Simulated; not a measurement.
# W(110) / 5.0 Å vacuum / W(110): how fine must the k-mesh be?, part 2 of 2

Aim: the cost and the error of coarse meshes across the current in W(110) / 5.0 Å vacuum / W(110).

unnamed code; plane-wave DFT, PBE, PAW files; density and current solved under bias between two reservoirs (Landauer), atoms on ideal sites.

So far. Step 4 (Transmission mesh of span 50 Å): The biased cycles converged, and the potential of a lead differs from one period to the next by at most 69 meV, more than the few hundredths of an eV wanted.

## 5. Transmission mesh of span 90 Å

This rung takes 11×11 points for the density and 36×36 for the transmission; the ladder names a rung by the width, 90 Å, that the transmission's count times the spacing of lattice rows has to reach.

The input, input.yaml:

```yaml
crystal:
  lattice:
    - [1.5824, -2.2378515411, 0.0]
    - [1.5824, 2.2378515411, 0.0]
    - [0.0, 0.0, 63.757030822]
  atoms:
    - { symbol: W, position: [0.0, 0.0, 0.1097918129] }
    - { symbol: W, position: [0.5, 0.5, 0.1448914954] }
    - { symbol: W, position: [0.0, 0.0, 0.179991178] }
    - { symbol: W, position: [0.5, 0.5, 0.2150908605] }
    - { symbol: W, position: [0.0, 0.0, 0.250190543] }
    - { symbol: W, position: [0.5, 0.5, 0.2852902256] }
    - { symbol: W, position: [0.0, 0.0, 0.3203899081] }
    - { symbol: W, position: [0.5, 0.5, 0.3554895906] }
    - { symbol: W, position: [0.0, 0.0, 0.3905892732] }
    - { symbol: W, position: [0.5, 0.5, 0.4256889557] }
    - { symbol: W, position: [0.0, 0.0, 0.4607886382] }
    - { symbol: W, position: [0.0, 0.0, 0.5392113618] }
    - { symbol: W, position: [0.5, 0.5, 0.5743110443] }
    - { symbol: W, position: [0.0, 0.0, 0.6094107268] }
    - { symbol: W, position: [0.5, 0.5, 0.6445104094] }
    - { symbol: W, position: [0.0, 0.0, 0.6796100919] }
    - { symbol: W, position: [0.5, 0.5, 0.7147097744] }
    - { symbol: W, position: [0.0, 0.0, 0.749809457] }
    - { symbol: W, position: [0.5, 0.5, 0.7849091395] }
    - { symbol: W, position: [0.0, 0.0, 0.820008822] }
    - { symbol: W, position: [0.5, 0.5, 0.8551085046] }
    - { symbol: W, position: [0.0, 0.0, 0.8902081871] }
kpoints:
  mp_grid: { grid: [11, 11, 1] }
hamiltonian:
  xc: pbe
scf:
  occupations: { method: fermi_dirac, width: 0.1 }
  max_iter: 80
output:
  current_voltage:
    leads: [[4, 6], [15, 17]]
    bias: [0.5]
    kmesh: [36, 36]
    de: 0.036
    electrode_ends: [10, 11]
  write_potential: true
  write_density: true
  volumetric_format: npy
```

Run with:

```bash
> dft run input.yaml --threads 4 --pin off --max-ram 15360MiB --backend cpu --events-out ev --progress --plain --runs-dir out
```

Numbers of over 12 decimals in the logs are rounded to 6 here.

The log of the run:

```text
[...]
Crystal: 22 atoms, lattice volume = 451.550 Å³
Basis set: ecut = 420 eV, 8963 PW (Γ)
Bands: 185, of which v1, the nominal top of the filled ones, is band 154 counted from 1 (153 counted from 0)
Symmetry: 8 space group operations
[...]
k-points: 36 of 121
[...]
SCF iter   1: F=—  HF=-228460.547826 eV  |F-HF|=—  |Δ(HF+E_count)|=         —  Δρ=7.67e-3  dr2=1.29e1  ethr=1.77e-3  ⟨swp⟩=7.0  Hψ=59111  notcnv=0  defer=377
automatic band count: the SCF goes on with 216 bands, as 185 were too few: the levels above may hold too much charge
[...]
SCF iter   2: F=—  HF=-228460.398289 eV  |F-HF|=—  |Δ(HF+E_count)|=   1.50e-1  Δρ=3.20e-3  dr2=3.93e-1  ethr=1.77e-3  ⟨swp⟩=1.4  Hψ=9069  notcnv=0  defer=459
[...]
SCF iter   8: F=-228460.373041 eV  HF=-228460.373041 eV  |F-HF|=3.89e-8  |Δ(HF+E_count)|=   1.06e-7  Δρ=2.31e-6  dr2=6.02e-8  ethr=3.25e-11  ⟨swp⟩=13.7  Hψ=28610  notcnv=0
SCF 1 converged in 8 iterations: F = -228460.373041 eV  dr2 = 6.02e-8
[...]
bias +0 V, iteration  1: dr2 1.59e-2 eV, mean Fermi level 16.4087 eV
bias +0 V, iteration  2: dr2 1.14e-3 eV, mean Fermi level 16.4101 eV
bias +0 V, iteration  3: dr2 1.25e-4 eV, mean Fermi level 16.4103 eV
bias +0 V, iteration  4: dr2 2.22e-6 eV, mean Fermi level 16.4105 eV
bias +0 V, iteration  5: dr2 3.57e-7 eV, mean Fermi level 16.4106 eV
bias +0 V, iteration  6: dr2 4.10e-8 eV, mean Fermi level 16.4107 eV
bias +0.5 V, iteration  1: dr2 1.83e2 eV, mean Fermi level 16.4014 eV
bias +0.5 V, iteration  2: dr2 2.15e1 eV, mean Fermi level 16.4158 eV
bias +0.5 V, iteration  3: dr2 4.00e-1 eV, mean Fermi level 16.4151 eV
bias +0.5 V, iteration  4: dr2 3.00e-3 eV, mean Fermi level 16.4154 eV
bias +0.5 V, iteration  5: dr2 2.95e-4 eV, mean Fermi level 16.4156 eV
bias +0.5 V, iteration  6: dr2 3.70e-5 eV, mean Fermi level 16.4156 eV
bias +0.5 V, iteration  7: dr2 5.83e-7 eV, mean Fermi level 16.4156 eV
bias +0.5 V, iteration  8: dr2 4.37e-8 eV, mean Fermi level 16.4156 eV
transmission: 1410 of 14063 steps passed
transmission: 2813 of 14063 steps passed
[...]
transmission: 14063 of 14063 steps passed
[...]
SCF converged after 8 iterations
Free energy (F): -228460.373041 eV
[...]
Internal energy: -228459.943579 eV  (E = F + TS)
E sigma→0 (E₀):  -228460.158310 eV
Entropy (-TS):   -0.429462 eV (-19.521 meV/atom)
Fermi energy:    16.410527 eV
[...]
--- Band table (eV; the first three rows and the last of 36) ---
  k-point 0: bands = [... 150 lower, 15.4623, 15.5197, 15.5198, 15.6924, 15.9525, 15.9528, 16.0695, 16.3696, ... 58 higher]
  k-point 1: bands = [... 150 lower, 15.4714, 15.4770, 15.6571, 15.7876, 15.7879, 15.8990, 16.1309, 16.2475, ... 58 higher]
  k-point 2: bands = [... 150 lower, 15.2344, 15.3958, 15.4016, 15.5019, 16.1261, 16.3166, 16.3175, 16.4459, ... 58 higher]
  k-point 35: bands = [... 150 lower, 17.2034, 17.2289, 17.3779, 17.4339, 17.5259, 17.5958, 17.8030, 17.8478, ... 58 higher]
--- Current–voltage curve ---
[...]
electrodes : end at 29.38 and 34.38 Å
  density    : 340 bands, filled at a thermal energy of 1.000e-1 eV; current at 300 K
[...]
At 0 V the conductance is 9.3457e-6 S, 1.3196e14 S/m².
```

The job ended after 30 min (4 threads of Arm Neoverse V1, shared host; peak memory 7.2 GiB).

This step gave:

```yaml
free_energy: -228460.3730 eV
energy_at_zero_smearing: -228460.1583 eV
fermi_energy: 16.41 eV
conductance_at_0_v: 1.32e14 S/m²
conductance_at_0_v_per_cell: 0.1206 G₀
current_at_0p5_v: 3.47e-6 A
voltage_drop_at_0p5_v: 0.4462 V
i_v_at_the_lowest_positive_bias_per_cell: 0.08960 G₀
```

Cell area 7.082 Å². Current through one cell, I against bias:

```csv
bias (V),"current through one cell, I (μA)"
0.000,0
0.500,3.47
```

Curves for up to five of the biases; the window between the two Fermi levels is ±V/2. Table of transmission per spin, zone mean by energy, zero at the mean Fermi level; read off at these points:

```csv
energy (eV),0 V,0.5 V
-0.540,-,0.0632
-0.504,-,0.0619
-0.468,-,0.0576
-0.432,-,0.0571
-0.396,-,0.0577
-0.360,-,0.0563
-0.324,-,0.0573
-0.288,0.0869,0.0670
-0.252,0.0848,0.0668
-0.216,0.0930,0.0666
-0.180,0.0995,0.0708
-0.144,0.107,0.0742
-0.108,0.115,0.0727
-0.072,0.129,0.0794
-0.036,0.118,0.0767
0.000,0.119,0.0872
0.036,0.122,0.102
0.072,0.126,0.105
0.108,0.124,0.114
0.144,0.141,0.111
0.180,0.153,0.107
0.216,0.163,0.109
0.252,0.164,0.110
0.288,0.171,0.105
0.324,-,0.108
0.360,-,0.120
0.396,-,0.129
0.432,-,0.136
0.468,-,0.141
0.504,-,0.141
0.540,-,0.145
```

The open channels of the leads at 0 V, zone mean by energy, zero at the Fermi level:

```csv
energy (eV),channels left,channels right
-0.288,0.755,0.755
-0.252,0.724,0.724
-0.216,0.724,0.724
-0.180,0.735,0.735
-0.144,0.756,0.756
-0.108,0.790,0.790
-0.072,0.795,0.795
-0.036,0.813,0.813
0.000,0.807,0.807
0.036,0.823,0.823
0.072,0.809,0.809
0.108,0.827,0.827
0.144,0.897,0.897
0.180,0.934,0.934
0.216,0.968,0.968
0.252,1.02,1.02
0.288,1.06,1.06
```

The Hartree potential energy less that at 0 V, planar mean, 0.5 V by z:

z (Å), Hartree potential energy less that at 0 V, planar mean, 0.5 V (eV) and a bar from the least value:
```
      0.0      0.003 ###############
      2.5      0.128 ######################
      5.0      0.242 #############################
      7.5      0.253 ##############################
     10.0      0.254 ##############################
     12.5      0.252 ##############################
     15.0      0.248 ##############################
     17.5      0.241 #############################
     20.0      0.235 #############################
     22.5      0.225 ############################
     25.0      0.201 ###########################
     27.5      0.159 ########################
     30.0      0.181 ##########################
     32.5     -0.105 ########
     35.0     -0.193 ###
     37.5     -0.198 ###
     40.0     -0.211 ##
     42.5     -0.220 #
     45.0     -0.227 #
     47.5     -0.236 #
     50.0     -0.241 
     52.5     -0.244 
     55.0     -0.245 
     57.5     -0.245 
     60.0     -0.182 ####
     62.5     -0.059 ###########
```

The conductance at 0 V is 1.3e14 S/m², 0.92 % under the 1.3e14 S/m² of the last finished run.

## 6. The ladder

This step: plane-wave DFT, PBE, PAW files; density and current solved under bias between two reservoirs (Landauer), atoms on ideal sites; current against the mesh across the current.

The current at 0.5 V by span of the transmission's mesh:

```csv
span of the transmission's mesh (Å),current at 0.5 V (μA)
12.0,3.05
25.0,2.48
50.0,3.71
90.0,3.47
```

Conductance at 0 V against span of the transmission's mesh:

```csv
span of the transmission's mesh (Å),conductance at 0 V (S/m²)
12.0,1.9e14
25.0,1.1e14
50.0,1.3e14
90.0,1.3e14
```

## 7. Outcome

* current at 0.5 V, least span asked of the mesh across the current 50 Å: 3.706 µA
* current at 0.5 V, least span asked of the mesh across the current 90 Å: 3.471 µA

**Reading.** Over the ladder the current at 0.5 V spans 50 %. Against the dearest finished run (30 min), the cheapest (3.7 min) is 12 % off in the current and the next-dearest (12 min) 6.8 %. The dearest run is a reference, not a converged limit. Both meshes change along the ladder, but the two middle rungs share the density's mesh: between them the current moves by 50 %, the effect of the transmission's mesh alone. On every other k-point the current of the dearest run differs by up to 3.0 % (at 0.5 V), a sign, though no proof, that the mesh serves. The drop across the junction at 0.5 V runs from 0.446 to 0.462 V, and the leads' misfit from 69 to 97 meV. Spin-orbit coupling is left out, which matters for W.

[Logs are printed without paths, hosts, clocks, repeated set-up lines and the standing remarks that a program may print on its own settings, such as how far it seeks lower states.]

[Hosts, paths, dates, database ids (printed as entryN), source tags and the programs' standing remarks are cut or masked in the printed files.]
